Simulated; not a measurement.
## Ru(0001) / 3 layers Tc(0001) / Ru(0001): conductance against the functional

Aim: how far does the functional move the conductance of Ru(0001) / 3 layers Tc(0001) / Ru(0001), and what does each rung cost?

Calculated with an electronic-structure code; plane-wave DFT, LDA, PAW files; ballistic transport by layer matching (Landauer), zero bias, in the first sound run; inputs show where later runs differ.

## (1) The starting structure

The cell holds 12 atoms: 9 Ru and 3 Tc. Cell: a = 2.706 Å, b = 2.706 Å, c = 26.033 Å, α = 90.0°, β = 90.0°, γ = 120.0°. It derives from Ru and Tc. Regions: lead, 9 atoms (9 Ru); films, 3 atoms (3 Tc). The structure is stacked along c, and the current runs across the ab planes.

## (2) Rung 1

This rung of a ladder sets the functional to lda, with a cutoff of 500 eV. Energies from -0.27 to 0.27 eV in steps of 0.036 eV cover the slope of the Fermi function at 300 K, so the program can form a conductance.

input.yaml reads:

```yaml
crystal:
  lattice:
    - [2.7058, 0.0, 0.0]
    - [-1.3529, 2.3432915376, 0.0]
    - [0.0, 0.0, 26.0333696816]
  atoms:
    - { symbol: Ru, position: [0.3333333333, 0.6666666667, 0.0411193408] }
    - { symbol: Ru, position: [0.6666666667, 0.3333333333, 0.1233580224] }
    - { symbol: Ru, position: [0.3333333333, 0.6666666667, 0.205596704] }
    - { symbol: Ru, position: [0.6666666667, 0.3333333333, 0.2878353856] }
    - { symbol: Tc, position: [0.3333333333, 0.6666666667, 0.3722633706] }
    - { symbol: Tc, position: [0.6666666667, 0.3333333333, 0.4588806592] }
    - { symbol: Tc, position: [0.3333333333, 0.6666666667, 0.5454979478] }
    - { symbol: Ru, position: [0.6666666667, 0.3333333333, 0.6299259328] }
    - { symbol: Ru, position: [0.3333333333, 0.6666666667, 0.7121646144] }
    - { symbol: Ru, position: [0.6666666667, 0.3333333333, 0.794403296] }
    - { symbol: Ru, position: [0.3333333333, 0.6666666667, 0.8766419776] }
    - { symbol: Ru, position: [0.6666666667, 0.3333333333, 0.9588806592] }
kpoints:
  mp_grid: { grid: [13, 13, 2] }
hamiltonian:
  xc: lda
scf:
  occupations: { method: fermi_dirac, width: 0.1 }
output:
  transmission:
    leads: [[0, 2]]
    kmesh: [20, 20]
    e_range: [-0.27, 0.27]
    de: 0.036
```

Command:

```bash
> dft run input.yaml --threads 4 --pin off --max-ram 8192MiB --backend cpu --events-out ev --progress --plain --runs-dir out
```

Numbers of over 12 decimals in the logs are rounded to 6 here.

Log:

```text
Engine: dft, x86_64-unknown-linux-gnu
Pseudopotentials: kind: paw
Pseudopotential: Ru, paw, valence charge 16, recommended cutoff 420 eV (normal), Ru.paw
Pseudopotential: Tc, paw, valence charge 15, recommended cutoff 500 eV (normal), Tc.paw
Functional definition: SPW92
  exchange = slater_x
  correlation = pw_c
Crystal: 12 atoms, lattice volume = 165.064 Å³
Basis set: ecut = 500 eV, 4115 PW (Γ)
Bands: 114, of which v1, the nominal top of the filled ones, is band 95 counted from 1 (94 counted from 0)
Symmetry: 12 space group operations
Space group: P-6m2 (ITA 187), of the structure as read, at distance tolerance 5.5e-5 Å
k-points: 42 of 338 (time reversal used)
Non-local potential: Ru, projectors of the file, l = 0: 3, l = 1: 2, l = 2: 2, l = 3: 1
Non-local potential: Tc, projectors of the file, l = 0: 3, l = 1: 3, l = 2: 2, l = 3: 2
PAW form: soft (Blöchl's): semilocal exchange-correlation on the pseudo side does not see the compensation charge
PAW frozen core: Ru, regenerated for the run's functional, and the local potential with it (the file was generated under x = pbe(κ = 0.804, μ = 0.219515), c = pbe(β = 0.066725))
PAW frozen core: Tc, regenerated for the run's functional, and the local potential with it (the file was generated under x = pbe(κ = 0.804, μ = 0.219515), c = pbe(β = 0.066725))
PAW one-centre angular grid: Ru, 590 points (default); XC on 64 Gauss nodes
PAW one-centre angular grid: Tc, 590 points (default); XC on 64 Gauss nodes
Initial density: superposition of atomic densities (chi_scale 0.1, normalization cell, long waves of neutral atoms (reshape's long-wave potential 15.31 eV rms, cloud 2.93 Å wide))
Initial wavefunctions: pseudopotential atomic-orbital guess
Functional: x = slater, c = lda
SCF iter   1: F=—  HF=-67707.269192 eV  |F-HF|=—  |Δ(HF+E_count)|=         —  Δρ=2.84e-1  dr2=3.05e3  ethr=3.10e-3  ⟨swp⟩=4.9  Hψ=15170  notcnv=0  defer=5
preconditioner: auto → Kerker (q_TF=auto, 2.791 Å⁻¹)  [metal: Δε(μ)=0.010 eV  Ē_g=5.848 eV  σ=0.100 eV  W_gap=0.02  n_scr=64 (ndim 8)  ℏωp=27.9 eV  f_vac=0.000  D(μ)=11.46/eV (n_scr^D=142)]
SCF iter   2: F=—  HF=-67676.279584 eV  |F-HF|=—  |Δ(HF+E_count)|=    3.10e1  Δρ=1.09e-1  dr2=5.99e2  ethr=3.10e-3  ⟨swp⟩=2.5  Hψ=9700  notcnv=0  defer=98
SCF iter   3: F=—  HF=-67668.978948 eV  |F-HF|=—  |Δ(HF+E_count)|=    7.30e0  Δρ=2.87e-2  dr2=1.77e1  ethr=3.10e-3  ⟨swp⟩=2.9  Hψ=8331  notcnv=0  defer=24
SCF iter   4: F=—  HF=-67668.548087 eV  |F-HF|=—  |Δ(HF+E_count)|=   4.31e-1  Δρ=7.44e-3  dr2=4.62e-1  ethr=3.10e-3  ⟨swp⟩=2.0  Hψ=6090  notcnv=0  defer=28
SCF iter   5: F=—  HF=-67668.509664 eV  |F-HF|=—  |Δ(HF+E_count)|=   3.84e-2  Δρ=3.09e-3  dr2=3.57e-2  ethr=2.44e-4  ⟨swp⟩=1.8  Hψ=5503  notcnv=0  defer=28
SCF iter   6: F=—  HF=-67668.505422 eV  |F-HF|=—  |Δ(HF+E_count)|=   4.24e-3  Δρ=4.67e-4  dr2=8.34e-4  ethr=1.89e-5  ⟨swp⟩=2.0  Hψ=6365  notcnv=0  defer=28
SCF iter   7: F=—  HF=-67668.505376 eV  |F-HF|=—  |Δ(HF+E_count)|=   4.55e-5  Δρ=1.32e-4  dr2=8.66e-5  ethr=4.41e-7  ⟨swp⟩=2.1  Hψ=6769  notcnv=0  defer=28
SCF iter   8: F=—  HF=-67668.505985 eV  |F-HF|=—  |Δ(HF+E_count)|=   6.09e-4  Δρ=3.88e-5  dr2=2.79e-5  ethr=4.58e-8  ⟨swp⟩=2.3  Hψ=6511  notcnv=0  defer=28
SCF iter   9: F=—  HF=-67668.505984 eV  |F-HF|=—  |Δ(HF+E_count)|=   6.09e-7  Δρ=9.78e-6  dr2=1.83e-6  ethr=1.48e-8  ⟨swp⟩=1.0  Hψ=4760  notcnv=0  defer=28
SCF iter  10: F=-67668.505984 eV  HF=-67668.505984 eV  |F-HF|=3.62e-8  |Δ(HF+E_count)|=   5.42e-8  Δρ=2.09e-6  dr2=3.83e-8  ethr=5.29e-11  ⟨swp⟩=5.1  Hψ=14175  notcnv=0
the search or the solves at the SCF's close seem to have found levels that the self-consistency loop had missed (the run counts 1). By its estimate they hold under 1e-12 electrons; where the run keeps them, the occupations were computed again with them
SCF 1 converged in 10 iterations: F = -67668.505984 eV  dr2 = 3.83e-8
  greatest PAW one-centre occupation: 0.999 electrons in one spin orbital (limit 2), on the Ru atom at site 7 (counted from 0), in its partial waves of l = 0
transmission: 212 of 2112 steps passed
transmission: 423 of 2112 steps passed
[...]
transmission: 2112 of 2112 steps passed
SCF converged after 10 iterations
Free energy (F): -67668.505984 eV
Harris-Foulkes:  -67668.505984 eV  (|F-HF|=3.62e-8)
Internal energy: -67668.154020 eV  (E = F + TS)
E sigma→0 (E₀):  -67668.330002 eV
Entropy (-TS):   -0.351965 eV (-29.330 meV/atom)
Fermi energy:    22.940515 eV
--- Per-component energies (eV) ---
  E_band       = -674.850627
  E_kinetic    = 6495.542582
  E_local      = -15972.564186  (includes V_loc(G=0)·N_el)
  E_nonlocal   = 4012.497832
  E_hartree    = 5108.170384
  E_xc         = -2418.586006
  E_vxc        = -3031.881671  (∫ρ·V_xc dr)
  E_paw        = -39562.037682  (= ΣΔE_a)
  E_vpaw       = -2394.787142  (= ΣTr[D̂ρ^β])
  E_aug_tail   = 0.000656  (compensation charges beyond the density's cutoff)
  E_ewald      = -25337.857928
  E_core_change = 6.680328  (= ΣΔE_core)
  E_smearing   = -0.351965  (= −TS)
  E_closure    = 0.000000  (closes the sum)
  Σ components = -67668.505984   (vs F -67668.505984, Δ=0.00e0)
--- Band table (eV; the first three rows and the last of 42) ---
  k-point 0: bands = [... 91 lower, 21.6732, 21.6732, 21.7501, 21.7501, 22.0572, 22.0572, 22.4000, 22.4000, ... 15 higher]
  k-point 1: bands = [... 91 lower, 21.6773, 21.7659, 21.7659, 22.0034, 22.0034, 22.4070, 22.4455, 22.4897, ... 15 higher]
  k-point 2: bands = [... 91 lower, 21.5895, 21.6110, 21.6369, 21.8870, 22.0070, 22.0373, 22.2383, 22.3200, ... 15 higher]
  k-point 41: bands = [... 91 lower, 22.5595, 23.3608, 23.3728, 23.7107, 23.8185, 23.9589, 24.1114, 24.2432, ... 15 higher]
--- Transmission ---
  basis      : 61 plane waves across, 48 finite elements along
  points     : 44, standing for a mesh of 20 x 20
  filling    : by the input's occupations and mesh, since the crystals that have channels conduct as metals do. If one of these is a semiconductor, that mesh has misplaced its level
  energies   : 16 from -0.270000 to 0.270000 eV about the Fermi level, 0.036000 eV apart; the leads are filled to 0.000000 eV, and channels, transmission and decay are at 0.018000 eV
  crystal 0  : Ru2, at the sites [0, 2], period 4.2819 Å, over 19.27 Å; its Hamiltonian steps by up to 22.1 meV
    offset         : up to 0.0000 Å between an atom of the period and one for which it stands
    filled         : 15.7 meV under the level at which it is neutral
    channels       : 1.320000e0 a spin
    conductance    : 1.6493e15 S/m² at 300 K; may be off by some 0.0 % by where its bands' edges are placed, 8.2 % from the k-mesh, 1.8 % from the distance to neutral
    slowest decay  : 0.0943 /Å at (0.2500, 0.2000)
  junction   : crystal 0 to crystal 0, -0.70 to 21.05 Å
    transmission   : 9.780637e-1 a spin
    conductance    : 1.1824e15 S/m² at 300 K (1.1746e15 on every other point, 1.1790e15 on every other energy)
    error estimate : 0.3 % from the energy spacing and 0.1 % from band edges of the leads and from resonances (wavevectors taken as independent; lower de), 8.7 % from the k-mesh, 9.5 % from the steps of its leads' Hamiltonians or their offsets (lay more layers), 1.0 % from the distance to neutral
    resistance     : 2.3938e-4 Ω µm² beyond half of each lead's own
```

It took 42 s on 4 threads of Intel Xeon 6975P-C (Granite Rapids), shared host; peak memory 1.2 GiB; 2.3 min of CPU time.

In the SCF lines HF is the Harris–Foulkes energy and dr2 the Hartree energy of the density residual, in eV; the loop may stop once dr2 is under the threshold and the program's other checks hold. Hψ counts applications of the Hamiltonian.

Numbers from this step:

```
free energy                                                                : -67668.5060 eV
energy at zero smearing                                                    : -67668.3300 eV
Fermi energy                                                               : 22.94 eV
cell area                                                                  : 6.340 Å²
step of the lead's potential                                               : 22.1 meV
ballistic conductance of the lead                                          : 1.65e15 S/m²
estimated errors of the lead's conductance                                 : 0, 8.2, 1.8 % (band edges, k-mesh, distance from neutral)
lead conductance per cell                                                  : 1.350 G₀
conductance of the junction                                                : 1.18e15 S/m²
junction conductance per cell                                              : 0.9676 G₀
estimated errors of the junction's conductance                             : 0.3, 0.1, 8.7, 9.5, 1 % (energy step, band edges, k-mesh, leads' steps, distance from neutral)
area resistance that the stack adds (contact term taken off, spin by spin) : 0.2394 fΩ m²
```

Per spin. Table of transmission, zone mean by energy, zero at the Fermi level:

| energy (eV) | transmission, zone mean |
| --- | --- |
| -0.270 | 1.01 |
| -0.234 | 0.961 |
| -0.198 | 0.974 |
| -0.162 | 0.917 |
| -0.126 | 0.915 |
| -0.090 | 0.922 |
| -0.054 | 0.940 |
| -0.018 | 0.959 |
| 0.018 | 0.978 |
| 0.054 | 1.03 |
| 0.090 | 1.02 |
| 0.126 | 0.969 |
| 0.162 | 0.958 |
| 0.198 | 0.951 |
| 0.234 | 0.895 |
| 0.270 | 0.895 |

Per spin. Open channels, zone mean, lead against energy, zero at the Fermi level:

| energy (eV) | open channels, zone mean, lead |
| --- | --- |
| -0.270 | 1.43 |
| -0.234 | 1.35 |
| -0.198 | 1.38 |
| -0.162 | 1.35 |
| -0.126 | 1.29 |
| -0.090 | 1.29 |
| -0.054 | 1.29 |
| -0.018 | 1.29 |
| 0.018 | 1.32 |
| 0.054 | 1.5 |
| 0.090 | 1.47 |
| 0.126 | 1.47 |
| 0.162 | 1.44 |
| 0.198 | 1.40 |
| 0.234 | 1.27 |
| 0.270 | 1.27 |

Transmission over k1 and k2. At -0.0180 eV from the Fermi level (the log's summary may quote the solved energy on the other side of it).

Ten even steps from '0' (0.00) to '9' (2.88):
```
99913003199922333322
39932000239932333332
31333000033313333333
33230000000323333333
30000233332000033333
30000335553300003333
33000354334530003322
31200353212353002132
99330353155135303399
99930234255524320399
99933035315513530339
32312003532123530021
32233000354334530003
33333000033555330000
33333300002333320000
33333333230000000323
33333333133300003331
32333332399320002399
92233332299913003199
99333333399933333339
```
Columns: k1 (b1) from -0.5 to 0.45; rows upwards: k2 (b2) from -0.5 to 0.45.

The lead's potential steps by 22 meV from period to period, small in itself. The program estimates the junction's conductance to 8.7 % from the k-mesh, 1 % from the leads' distance from neutral and 9.5 % from their steps.

By hand: 1/G − 1/G_lead = 1/1.182 − 1/1.649 = 0.239 fΩ m² with G in 10¹⁵ S/m².

## (3) Rung 2

This rung of a ladder sets the functional to pbesol, with a cutoff of 500 eV.

This step: plane-wave DFT, PBEsol, PAW files; ballistic transport by layer matching (Landauer), zero bias.

input.yaml, as its differences from that of step 2:

```diff
@@ -21,3 +21,3 @@
 hamiltonian:
-  xc: lda
+  xc: pbesol
 scf:
```

Log:

```text
[...]
Crystal: 12 atoms, lattice volume = 165.064 Å³
Basis set: ecut = 500 eV, 4115 PW (Γ)
Bands: 114, of which v1, the nominal top of the filled ones, is band 95 counted from 1 (94 counted from 0)
Symmetry: 12 space group operations
[...]
k-points: 42 of 338 (time reversal used)
[...]
--- Transmission ---
  basis      : 61 plane waves across, 48 finite elements along
  points     : 44, standing for a mesh of 20 x 20
[...]
filled         : 16.8 meV under the level at which it is neutral
    channels       : 1.320000e0 a spin
[...]
slowest decay  : 0.0948 /Å at (0.2500, 0.2000)
  junction   : crystal 0 to crystal 0, -0.70 to 21.05 Å
    transmission   : 9.804608e-1 a spin
[...]
resistance     : 2.3718e-4 Ω µm² beyond half of each lead's own
[key lines of the parts left out:]
SCF converged after 10 iterations
Free energy (F): -68361.773837 eV
Fermi energy:    23.102187 eV
```

Elapsed: 40 s, on 4 threads; peak memory 1.2 GiB.

Numbers from this step:

```yaml
free_energy: -68361.7738 eV
energy_at_zero_smearing: -68361.5984 eV
fermi_energy: 23.10 eV
step_of_the_lead_s_potential: 22.2 meV
ballistic_conductance_of_the_lead: 1.64e15 S/m²
estimated_errors_of_the_lead_s_conductance: 0, 8.1, 1.9 % (band edges, k-mesh, distance from neutral)
lead_conductance_per_cell: 1.345 G₀
junction_conductance_per_cell: 0.9677 G₀
estimated_errors_of_the_junction_s_conductance: 0.1, 0, 8.8, 10.2, 1 % (energy step, band edges, k-mesh, leads' steps, distance from neutral)
area_resistance_that_the_stack_adds_contact_term_taken_off_spin_by_spin: 0.2372 fΩ m²
```

Per spin. The transmission, zone mean by energy, zero at the Fermi level:

| energy (eV) | transmission, zone mean |
| --- | --- |
| -0.270 | 0.993 |
| -0.234 | 0.959 |
| -0.198 | 0.961 |
| -0.162 | 0.919 |
| -0.126 | 0.913 |
| -0.090 | 0.907 |
| -0.054 | 0.945 |
| -0.018 | 0.936 |
| 0.018 | 0.980 |
| 0.054 | 1.02 |
| 0.090 | 1.02 |
| 0.126 | 0.968 |
| 0.162 | 0.950 |
| 0.198 | 0.939 |
| 0.234 | 0.901 |
| 0.270 | 0.891 |

The conductance of the junction is 1.2e15 S/m², 0.0085 % over the 1.2e15 S/m² of the last finished run, within the error estimates, leads' steps apart, of 8.7 and 8.8 %. The estimate from the leads' steps, 10 %, is larger still.

## (4) Rung 3

This rung of a ladder sets the functional to pbe, with a cutoff of 500 eV.

This step: plane-wave DFT, PBE, PAW files; ballistic transport by layer matching (Landauer), zero bias.

input.yaml, as its differences from that of step 3:

```diff
@@ -21,3 +21,3 @@
 hamiltonian:
-  xc: pbesol
+  xc: pbe
 scf:
```

Log:

```text
[...]
Crystal: 12 atoms, lattice volume = 165.064 Å³
Basis set: ecut = 500 eV, 4115 PW (Γ)
Bands: 114, of which v1, the nominal top of the filled ones, is band 95 counted from 1 (94 counted from 0)
Symmetry: 12 space group operations
[...]
k-points: 42 of 338 (time reversal used)
[...]
--- Transmission ---
  basis      : 61 plane waves across, 48 finite elements along
  points     : 44, standing for a mesh of 20 x 20
[...]
filled         : 15.4 meV under the level at which it is neutral
    channels       : 1.320000e0 a spin
[...]
slowest decay  : 0.0945 /Å at (0.2500, 0.2000)
  junction   : crystal 0 to crystal 0, -0.70 to 21.05 Å
    transmission   : 9.777961e-1 a spin
[...]
resistance     : 2.3976e-4 Ω µm² beyond half of each lead's own
[key lines of the parts left out:]
SCF converged after 10 iterations
Free energy (F): -69102.554885 eV
Fermi energy:    23.250662 eV
```

Wall time 42 s (4 threads); peak memory 1.2 GiB; 2.3 min of CPU time.

This step gave:

```yaml
free_energy: -69102.5549 eV
energy_at_zero_smearing: -69102.3782 eV
fermi_energy: 23.25 eV
step_of_the_lead_s_potential: 22.4 meV
ballistic_conductance_of_the_lead: 1.65e15 S/m²
estimated_errors_of_the_lead_s_conductance: 0, 8.2, 1.7 % (band edges, k-mesh, distance from neutral)
lead_conductance_per_cell: 1.350 G₀
junction_conductance_per_cell: 0.9675 G₀
estimated_errors_of_the_junction_s_conductance: 0.3, 0, 8.7, 10.1, 0.9 % (energy step, band edges, k-mesh, leads' steps, distance from neutral)
area_resistance_that_the_stack_adds_contact_term_taken_off_spin_by_spin: 0.2398 fΩ m²
```

The conductance of the junction is 1.2e15 S/m², 0.017 % under the 1.2e15 S/m² of the last finished run, within the error estimates, leads' steps apart, of 8.8 and 8.7 %. The estimate from the leads' steps, 10 %, is larger still.

(Part 1 of 2 ends here.)

[Logs are printed without paths, hosts, clocks, repeated set-up lines and the standing remarks that a program may print on its own settings, such as how far it seeks lower states.]

[Hosts, paths, dates, database ids (printed as entryN), source tags and the programs' standing remarks are cut or masked in the printed files.]
